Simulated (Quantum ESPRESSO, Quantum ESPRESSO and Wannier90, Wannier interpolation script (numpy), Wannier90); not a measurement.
## 1T ReF2 monolayer: intrinsic Hall effects

How large a transverse current does the Berry curvature of 1T ReF2 monolayer drive, and how does it follow the filling?

Calculated with Quantum ESPRESSO and Wannier90; PBE with U = 0.75 eV on Re, plane waves, spinors with spin–orbit coupling; Wannier interpolation.

This is a report of a sequence of runs, with most program output left out.

## 1. Set-up

The cell holds 3 atoms: 1 Re and 2 F. Cell: a = 2.854 Å, b = 2.854 Å, c = 15.400 Å, α = 90.0°, β = 90.0°, γ = 120.0°. own sheet built from covalent radii, 13 A of vacuum; start for a relaxation. Vacuum lies along c.

 

## 2. Coarse relaxation

The built sheet is only a guess, so atoms and in-plane cell are relaxed first, cheaply: no spin–orbit coupling and a coarse mesh. The height of the cell is held.

File relax.in:

```
&control
  calculation = 'vc-relax', prefix = 'w', outdir = './tmp', pseudo_dir = './pseudo', forc_conv_thr = 2e-03, etot_conv_thr = 1e-5, nstep = 45
/
&system
  ibrav = 0, nat = 3, ntyp = 2
  ecutwfc = 76
  occupations = 'smearing', smearing = 'fd', degauss = 0.003675
  nspin = 2
  starting_magnetization(1) = 0.200
/
&electrons
  conv_thr = 1e-09, mixing_beta = 0.4, electron_maxstep = 100
/
&ions
/
&cell
  cell_dofree = '2Dxy', press_conv_thr = 2.0
/
CELL_PARAMETERS angstrom
 2.8537600000 0.0000000000 0.0000000000
 -1.4268800000 2.4714290000 0.0000000000
 0.0000000000 0.0000000000 15.4000000000
ATOMIC_SPECIES
 Re 1.0 Re.upf
 F 1.0 F.upf
ATOMIC_POSITIONS crystal
 Re 0.0000000000 0.0000000000 0.5000000000
 F 0.3333333300 0.6666666700 0.5779336000
 F 0.6666666700 0.3333333300 0.4220664000
K_POINTS automatic
 7 7 1 0 0 0
HUBBARD ortho-atomic
 U Re-5d 0.75
```

The run is started by

```sh
$ OMP_NUM_THREADS=1 mpirun -n 4 pw.x -nk 4 -in relax.in > relax.out
```

The job ended after 6.4 min (4 MPI ranks of Arm Neoverse V1, shared host).

Over 26 geometries the lattice constant goes from 2.854 to 2.731 Å and the thickness between the outer atoms from 2.40 to 3.27 Å; the total force ends at 0.010 eV/Å.

## 3. Relaxation

A finer mesh and a tighter force limit carry the relaxation on; a new start also renews the basis for the changed cell.

File relax.in:

```
&control
  calculation = 'vc-relax', prefix = 'w', outdir = './tmp', pseudo_dir = './pseudo', forc_conv_thr = 4e-04, etot_conv_thr = 1e-5, nstep = 45
/
&system
  ibrav = 0, nat = 3, ntyp = 2
  ecutwfc = 76
  occupations = 'smearing', smearing = 'fd', degauss = 0.003675
  nspin = 2
  starting_magnetization(1) = 0.200
/
&electrons
  conv_thr = 1e-09, mixing_beta = 0.4, electron_maxstep = 100
/
&ions
/
&cell
  cell_dofree = '2Dxy', press_conv_thr = 0.5
/
CELL_PARAMETERS angstrom
 2.7305809901 0.0000000000 0.0000000000
 -1.3652904950 2.3647525045 0.0000000000
 0.0000000000 0.0000000000 15.4000000000
ATOMIC_SPECIES
 Re 1.0 Re.upf
 F 1.0 F.upf
ATOMIC_POSITIONS crystal
 Re -0.0000000000 0.0000000000 0.5000000000
 F 0.3333333333 0.6666666667 0.6061114421
 F 0.6666666667 0.3333333333 0.3938885579
K_POINTS automatic
 9 9 1 0 0 0
HUBBARD ortho-atomic
 U Re-5d 0.75
```

Elapsed: 84 s, on 4 MPI ranks; 5.6 min of CPU time.

Over 4 geometries the lattice constant goes from 2.731 to 2.723 Å and the thickness between the outer atoms from 3.27 to 3.26 Å; the total force ends at 0.011 eV/Å.

## 4. The state with spin–orbit coupling

Anomalous and spin Hall currents need spin–orbit coupling here, so the states are spinors from the start. The run fixes the density and the energy scale for the windows of the Wannier step. With the coupling on, the direction of the moments lowers the symmetry and decides which components may be finite.

Starting order: parallel moments, majority spin along (0.00, 0.00, 1.00).

File scf.in:

```
&control
  calculation = 'scf', prefix = 'w', outdir = './tmp', pseudo_dir = './pseudo'
/
&system
  ibrav = 0, nat = 3, ntyp = 2
  ecutwfc = 71
  occupations = 'smearing', smearing = 'mv', degauss = 0.009996
  nbnd = 39
  noncolin = .true., lspinorb = .true.
  starting_magnetization(1) = 0.200, angle1(1) = 0.0000, angle2(1) = 0.0000
/
&electrons
  conv_thr = 1e-09, mixing_beta = 0.4, mixing_mode = 'plain', electron_maxstep = 100
/
CELL_PARAMETERS angstrom
 2.72340782 0.00000000 0.00000000
 -1.36170391 2.35854035 0.00000000
 0.00000000 0.00000000 15.40000000
ATOMIC_SPECIES
 Re 1.0 Re.upf
 F 1.0 F.upf
ATOMIC_POSITIONS crystal
 Re 0.00000000 0.00000000 0.50000000
 F 0.33333333 0.66666667 0.60589423
 F 0.66666667 0.33333333 0.39410577
K_POINTS automatic
 6 6 1 0 0 0
HUBBARD ortho-atomic
 U Re-5d 0.75
```

The run is started by

```sh
$ OMP_NUM_THREADS=1 mpirun -n 4 pw.x -nk 4 -in scf.in > scf.out
```

It took 44 s on 4 MPI ranks; 2.9 min of CPU time.

Numbers from this step:

```
Fermi energy           : 0.8936 eV
magnetization          : 0, 0, 0.69 μB
absolute magnetization : 0.74 μB
```

Spin moment in the sphere by atom:

```tsv
atom	x (μB)	y (μB)	z (μB)	size
Re1	0.000	0.000	0.389	0.389
F2	0.000	0.000	0.080	0.080
F3	0.000	0.000	0.080	0.080
```

The largest moment ends at 0.39 μB, far under the largest typed one.

## 5. Reference path

A path that lies mostly off the mesh serves as the test of the interpolation.

File bands.in:

```
&control
  calculation = 'bands', prefix = 'w', outdir = './tmp', pseudo_dir = './pseudo', verbosity = 'low'
/
&system
  ibrav = 0, nat = 3, ntyp = 2
  ecutwfc = 71
  occupations = 'smearing', smearing = 'mv', degauss = 0.009996
  nbnd = 39
  noncolin = .true., lspinorb = .true.
  starting_magnetization(1) = 0.200, angle1(1) = 0.0000, angle2(1) = 0.0000
/
&electrons
  conv_thr = 1e-09, mixing_beta = 0.4, mixing_mode = 'plain', electron_maxstep = 100, diago_full_acc = .true.
/
CELL_PARAMETERS angstrom
 2.72340782 0.00000000 0.00000000
 -1.36170391 2.35854035 0.00000000
 0.00000000 0.00000000 15.40000000
ATOMIC_SPECIES
 Re 1.0 Re.upf
 F 1.0 F.upf
ATOMIC_POSITIONS crystal
 Re 0.00000000 0.00000000 0.50000000
 F 0.33333333 0.66666667 0.60589423
 F 0.66666667 0.33333333 0.39410577
K_POINTS crystal_b
4
 0.00000000 0.00000000 0.00000000 10
 0.50000000 0.00000000 0.00000000 10
 0.33333333 0.33333333 0.00000000 10
 0.00000000 0.00000000 0.00000000 10
HUBBARD ortho-atomic
 U Re-5d 0.75
```

The run is started by

```sh
$ OMP_NUM_THREADS=1 mpirun -n 4 pw.x -nk 4 -in bands.in > bands.out
```

Wall time 85 s (4 MPI ranks); 5.6 min of CPU time.

## 6. Non-self-consistent run

This interface needs every point of a uniform mesh, without symmetry, and many empty states for the outer window.

File nscf.in:

```
&control
  calculation = 'nscf', prefix = 'w', outdir = './tmp', pseudo_dir = './pseudo', verbosity = 'low'
/
&system
  ibrav = 0, nat = 3, ntyp = 2
  ecutwfc = 71
  occupations = 'smearing', smearing = 'mv', degauss = 0.009996
  nbnd = 102
  noncolin = .true., lspinorb = .true.
  starting_magnetization(1) = 0.200, angle1(1) = 0.0000, angle2(1) = 0.0000
  nosym = .true., noinv = .true.
/
&electrons
  conv_thr = 1e-09, mixing_beta = 0.4, mixing_mode = 'plain', electron_maxstep = 100, diago_full_acc = .true.
/
CELL_PARAMETERS angstrom
 2.72340782 0.00000000 0.00000000
 -1.36170391 2.35854035 0.00000000
 0.00000000 0.00000000 15.40000000
ATOMIC_SPECIES
 Re 1.0 Re.upf
 F 1.0 F.upf
ATOMIC_POSITIONS crystal
 Re 0.00000000 0.00000000 0.50000000
 F 0.33333333 0.66666667 0.60589423
 F 0.66666667 0.33333333 0.39410577
K_POINTS crystal
36
 0.0000000000 0.0000000000 0.0000000000 0.02777778
 0.0000000000 0.1666666667 0.0000000000 0.02777778
 0.0000000000 0.3333333333 0.0000000000 0.02777778
 ... (the rest of the uniform mesh)
HUBBARD ortho-atomic
 U Re-5d 0.75
```

The run is started by

```sh
$ OMP_NUM_THREADS=1 mpirun -n 4 pw.x -nk 4 -in nscf.in > nscf.out
```

Wall time 4.9 min (4 MPI ranks); 19 min of CPU time.

## 7. Overlaps, projections and spin matrices

Overlaps between neighbouring points give spreads and the position operator; the spin matrices serve the spin current.

File pw2wan.in:

```
&inputpp
  outdir = './tmp', prefix = 'w', seedname = 'w'
  write_mmn = .true., write_amn = .true., write_spn = .true., spn_formatted = .true.
/
```

The run is started by

```sh
$ OMP_NUM_THREADS=1 mpirun -n 4 pw2wannier90.x -in pw2wan.in > pw2wannier90.out
```

Run time: 44 s. Hardware: 4 MPI ranks; 2.9 min of CPU time.

## 8. Wannier90

Wannier90 first disentangles the subspace, then fixes the gauge.

File w.win:

```
num_wann = 28
num_bands = 94
exclude_bands = 1-8
dis_win_max = 30.01
dis_froz_max = 3.89
dis_num_iter = 200
dis_conv_tol = 1e-7
dis_mix_ratio = 0.8
num_iter = 200
conv_tol = 1e-6
conv_window = 4
num_print_cycles = 50
guiding_centres = true
spinors = true
spn_formatted = true
write_u_matrices = true
begin projections
f=0.000000,0.000000,0.500000:s;d
f=0.333333,0.666667,0.605894:s;p
f=0.666667,0.333333,0.394106:s;p
end projections
begin unit_cell_cart
ang
 2.72340782 0.00000000 0.00000000
 -1.36170391 2.35854035 0.00000000
 0.00000000 0.00000000 15.40000000
end unit_cell_cart
begin atoms_frac
Re 0.00000000 0.00000000 0.50000000
F 0.33333333 0.66666667 0.60589423
F 0.66666667 0.33333333 0.39410577
end atoms_frac
mp_grid = 6 6 1
begin kpoints
 0.0000000000 0.0000000000 0.0000000000
 0.0000000000 0.1666666667 0.0000000000
 0.0000000000 0.3333333333 0.0000000000
 ... (the rest of the uniform mesh)
end kpoints
```

The run is started by

```sh
$ OMP_NUM_THREADS=1 mpirun -n 4 wannier90.x w > wannier90.out
```

This step gave:

```
gauge-invariant spread : 17.98 Å²
diagonal spread        : 0.1675 Å²
off-diagonal spread    : 3.801 Å²
total spread           : 21.95 Å²
```

## 9. Check of the interpolation

Before any sum the model is held against the path.

File w.win:

```
(the same file with)
geninterp = true
```

The run is started by

```sh
$ OMP_NUM_THREADS=1 postw90.x w > geninterp.out
```

Wannier model against the run's bands. Electronic bands along the path, in eV, zero at the Fermi level; # counts the bands kept:

```tsv
point	#10	#11	#12	#13	#14	#15	#16	#17
Γ	-4.52	-2.46	-2.22	-1.75	-1.51	0.16	0.33	0.96
halfway	-4.15	-2.29	-2.11	-0.41	-0.13	0.05	0.62	0.95
M	-5.01	-0.49	0.12	0.66	1.03	1.38	1.40	3.17
halfway	-3.96	-0.54	-0.21	0.14	0.42	0.87	1.03	1.39
K	-2.10	-2.07	-1.87	-0.15	0.23	0.51	1.00	1.13
halfway	-3.35	-3.20	-3.07	-0.23	0.33	0.69	0.96	1.18
Γ	-4.52	-2.46	-2.22	-1.75	-1.51	0.16	0.33	0.96
```

The same for DFT:

```tsv
point	#10	#11	#12	#13	#14	#15	#16	#17
Γ	-4.52	-2.46	-2.22	-1.75	-1.51	0.16	0.33	0.96
M	-5.01	-0.49	0.12	0.66	1.03	1.38	1.40	3.02
K	-2.10	-2.07	-1.87	-0.15	0.23	0.51	1.00	1.13
Γ	-4.52	-2.46	-2.22	-1.75	-1.51	0.16	0.33	0.96
```

Numbers from this step:

```
miss along the path near the Fermi energy, r.m.s.  : 0.0093 eV
miss along the path near the Fermi energy, largest : 0.0255 eV
```

## 10. Hall conductivity by postw90

postw90 sums the same curvature point by point at zero temperature, here on a coarse mesh as a check of size and sign.

File w.win:

```
(the same file with)
berry = true
berry_task = ahc
berry_kmesh = 66 66 1
fermi_energy_min = -0.1064
fermi_energy_max = 1.8936
fermi_energy_step = 0.1
```

The run is started by

```sh
$ OMP_NUM_THREADS=1 mpirun -n 4 postw90.x w > ahc.out
```

T = 0 K, mesh [66, 66, 1]. Anomalous Hall conductivity, xy against shift of the Fermi energy, zero at the Fermi energy typed for the model:

```tsv
shift of the Fermi energy (eV)	anomalous Hall conductivity, xy (e²/h)
-1.000	0.65
-0.900	0.593
-0.800	0.918
-0.700	0.989
-0.600	1.19
-0.500	1.48
-0.400	1.52
-0.300	1.58
-0.200	1.83
-0.100	1.53
0.000	0.487
0.100	-0.912
0.200	-1.78
0.300	-1.80
0.400	-0.89
0.500	-0.568
0.600	-0.081
0.700	2.21
0.800	1.85
0.900	1.97
1.000	1.15
```

The scan is centred on the Fermi energy typed for the model. At zero temperature and on this coarse mesh it is a rough check: at zero shift it gives 0.487 against -0.131 from the script's dense sum, whose Fermi energy is moved by +41 meV, the other sign, so this small value isn't confirmed.

## 11. Berry-phase sums

The Berry curvature peaks sharply where spin–orbit coupling splits states near the Fermi energy, so the sum is repeated on finer meshes, and a temperature smooths the occupation step.

A script takes Wannier90's subspace and gauge as they are, with no iterations of its own, and reads the exact spin matrices. Pairs of states closer than 0.02 eV are damped in the spin and orbital sums (the key broadening serves the optics alone). Meshes are rounded to multiples of the Wannier mesh, and the results are averaged over the point group, which imposes its zeros and equalities. The cell holds 15.4 Å along the normal, vacuum included. Logs give S/cm of that cell; tables and results give the sheet's conductance, and components with a current or field along the normal have no meaning. The axis is that of the majority spin, which the programs print as a positive magnetization.

File berry.in:

```
seed = w
model = wannier90
reduce_mesh = true
fermi_energy = 0.89357
temperature = 100
threads = 4
electrons = 21
moments = -0.000 -0.000 0.389  -0.000 -0.000 0.080  -0.000 -0.000 0.080
meshes = 72 72 1  150 150 1  222 222 1
outer_window = -24.84 30.01
frozen_window = -24.84 3.89
broadening = 0.2
plane = -0.5 -0.5 -0.0  1 0 0  0 1 0
plane_points = 61
node_window = 0.2
node_mesh = 14
```

The run is started by

```sh
$ python berry.py berry.in
```

Counting electrons on the dense mesh moves the Fermi energy by +41 meV from the typed one; the mesh and smearing of the self-consistent run and the miss of the model all enter. All sums of the script use the moved value.

The model follows the run's bands within 1.5 eV of the Fermi energy to 9.3 meV r.m.s. and 26 meV at worst, inside the 50 and 400 meV that were set as limits.

On the meshes from coarse to fine the Hall conductance at 100 K reads -0.048, -0.134 and -0.131 e²/h. The last step changes it by about 3 %.

On the meshes from coarse to fine the spin Hall component z:xy at 100 K reads 0.821, 0.744 and 0.749 (hbar/e) e²/h. The last step changes it by under 1 %.

T = 100 K, mesh [222, 222, 1]. The anomalous Hall conductivity, xy by shift of the Fermi energy, zero at the neutral filling:

shift of the Fermi energy (eV), anomalous Hall conductivity, xy (e²/h) and a bar from the least value:
```
    -1.50      -0.15 ###########
    -1.40       0.03 ############
    -1.30       0.15 #############
    -1.20       0.29 ##############
    -1.10       0.46 ###############
    -1.00       0.65 ################
    -0.90       0.82 #################
    -0.80       0.96 ##################
    -0.65       1.23 ####################
    -0.55       1.44 #####################
    -0.45       1.52 #####################
    -0.35       1.61 ######################
    -0.25       1.80 #######################
    -0.15       1.47 #####################
    -0.05       0.57 ###############
     0.00      -0.13 ###########
     0.05      -0.81 #######
     0.15      -1.67 #
     0.25      -1.89 
     0.35      -1.06 #####
     0.45      -0.65 ########
     0.55       0.21 #############
     0.65       1.81 #######################
     0.80       1.93 ########################
     0.90       1.77 #######################
     1.00      -0.37 ##########
     1.10       1.34 ####################
     1.20       0.93 ##################
     1.30       2.89 ##############################
     1.40       2.48 ###########################
     1.50       1.99 ########################
```

T = 100 K, mesh [222, 222, 1]. The spin Hall conductivity, z:xy by shift of the Fermi energy, zero at the neutral filling:

shift of the Fermi energy (eV), spin Hall conductivity, z:xy ((hbar/e) e²/h) and a bar from the least value:
```
    -1.50      -0.68 ##############
    -1.35      -0.64 ##############
    -1.20      -0.76 #############
    -1.05      -0.98 ############
    -0.95      -1.08 ###########
    -0.80      -1.02 ###########
    -0.65      -0.84 #############
    -0.50      -0.53 ###############
    -0.35      -0.06 ###################
    -0.20       0.36 ######################
    -0.05       0.72 #########################
     0.00       0.75 #########################
     0.05       0.77 #########################
     0.20       0.44 #######################
     0.35      -0.61 ###############
     0.50      -1.55 #######
     0.65      -2.52 
     0.80      -0.75 ##############
     0.95       0.60 ########################
     1.05       1.36 ##############################
     1.20       1.41 ##############################
     1.35       1.15 ############################
     1.50       0.44 #######################
```

Sign(Ω) log10(1 + |Ω|/Å²), Ω along z of the filled states over k along [1.0, 0.0, 0.0] and k along [0.0, 1.0, 0.0].

Ten even steps from '_' (-1.19) to '@' (0.96), each cell a mean:
```
++++++@@****======++######++++++++++%%****======****@@++++++
==++**%%**##++======++**##%%**++++==######**====++##**%%++==
%%%%%%%%##%%**++====++**##%%%%%%%%%%@@**%%%%******##%%####%%
##**######%%**++++++++++++######%%##**######**##%%########**
++******##++------========----++####****++====++####**====++
======++++==..__--::::::..--::..--++++++========++####++====
========++++::::**##**====**##**::--++++========++##%%%%**++
**++++++++++--..**##**++++++**##**::--++++====++**##**##****
%%******++++--..--++++++++++++++++==--::==++++**##**@@####%%
++%%####**==::..**++++++++++++++++++++++::::==**%%##@@======
++++%%%%##**..::**##++++++++++++++++++****++..==%%##%%**++++
++++++%%##%%==..++****++++++++++++++++++##**::..++##%%%%++++
======@@####**==::::++++++++++++++++++++++++..::==**####%%++
%%####@@**##**++++==::::++++++++++++++++++--..--++++++****%%
**####++##**++++==++++--::**##**++++++**##**..--++++==++++##
++**%%%%##++========++++----**##**====******::::++++========
====++####++========++++++--..::::....::::--__..==++++======
++====**####++====++****####++------======------**####****++
**##****##%%##**######**##%%####**++++++++++++**%%######**##
%%####%%##******%%##++@@%%%%%%%%####**++====++**%%##%%%%%%%%
==++%%**##++====**######====++**%%##**++======++####%%**++==
++++++@@****======****%%++++++++++######++======****@@++++++
```
Columns: k along [1.0, 0.0, 0.0] from -0.5 to 0.5; rows upwards: k along [0.0, 1.0, 0.0] from -0.5 to 0.5.

## 12. By hand

The log gives -32.9 S/cm for a cell 15.40 Å high. A sheet's conductance is that value times the height: -32.9 S/cm × 15.40×10⁻⁸ cm = -0.507×10⁻⁵ S. One quantum is e²/h = 3.874×10⁻⁵ S, so the sheet carries -0.131 e²/h, whatever the vacuum.

## 13. Results

```
state                                                     : ferromagnetic
anomalous Hall conductivity at 100 K, σ_xy                : -0.131 e²/h
anomalous Nernst conductivity at 100 K                    : 1.4 nA/K, in doubt
spin Hall conductivity z:xy (spin:current,field) at 100 K : 0.749 (hbar/e) e²/h
Wannier functions                                         : 28, miss along the path 9.3 meV r.m.s. near the Fermi energy
```

**Reading.** At 100 K the intrinsic Hall conductivity of the sheet is -0.131 e²/h. The spin Hall conductivity z:xy is 0.749 (hbar/e) e²/h. Within ±1.0 eV this spin Hall component is largest in size, about -2.7, with the Fermi energy shifted by 0.60 eV, and it changes sign in that range; away from zero shift the mesh wasn't checked. In doubt: the Nernst value (not checked against a second model). A shift of the Fermi energy by ±0.1 eV moves the largest component between -1.34 and 1.12 e²/h, so doping, disorder or another functional can change it much. The curve is so steep there that the model's miss of 9.3 meV alone stands for about 0.13 e²/h. The curvature on the map reaches about 80 Å². In the results only the spin Hall component with the spin along the moments is given; where spin–orbit splittings are small, it also hangs on the damping of close pairs (0.02 eV here). Only the intrinsic part is computed; wherever there are carriers, scattering adds side-jump and skew parts of either sign. The moments ended far under the typed ones, so the state and its Hall response may hang strongly on the settings.

[Logs and program files are shortened in this print: banners, set-up blocks, solver, clock and traceback lines can be left out without a mark of their own.]

[Logs are printed without paths, hosts, clocks, repeated set-up lines and the standing remarks that a program may print on its own settings, such as how far it seeks lower states.]

[Hosts, paths, dates, database ids (printed as entryN), source tags and the programs' standing remarks are cut or masked in the printed files.]

[Where a cell is said to come from a database of computed structures, the database is the Materials Project.]

[Lattice constants of own cells that a recipe calls measured were typed without a cited source.]

[This study's Quantum ESPRESSO runs used version 7.5.]
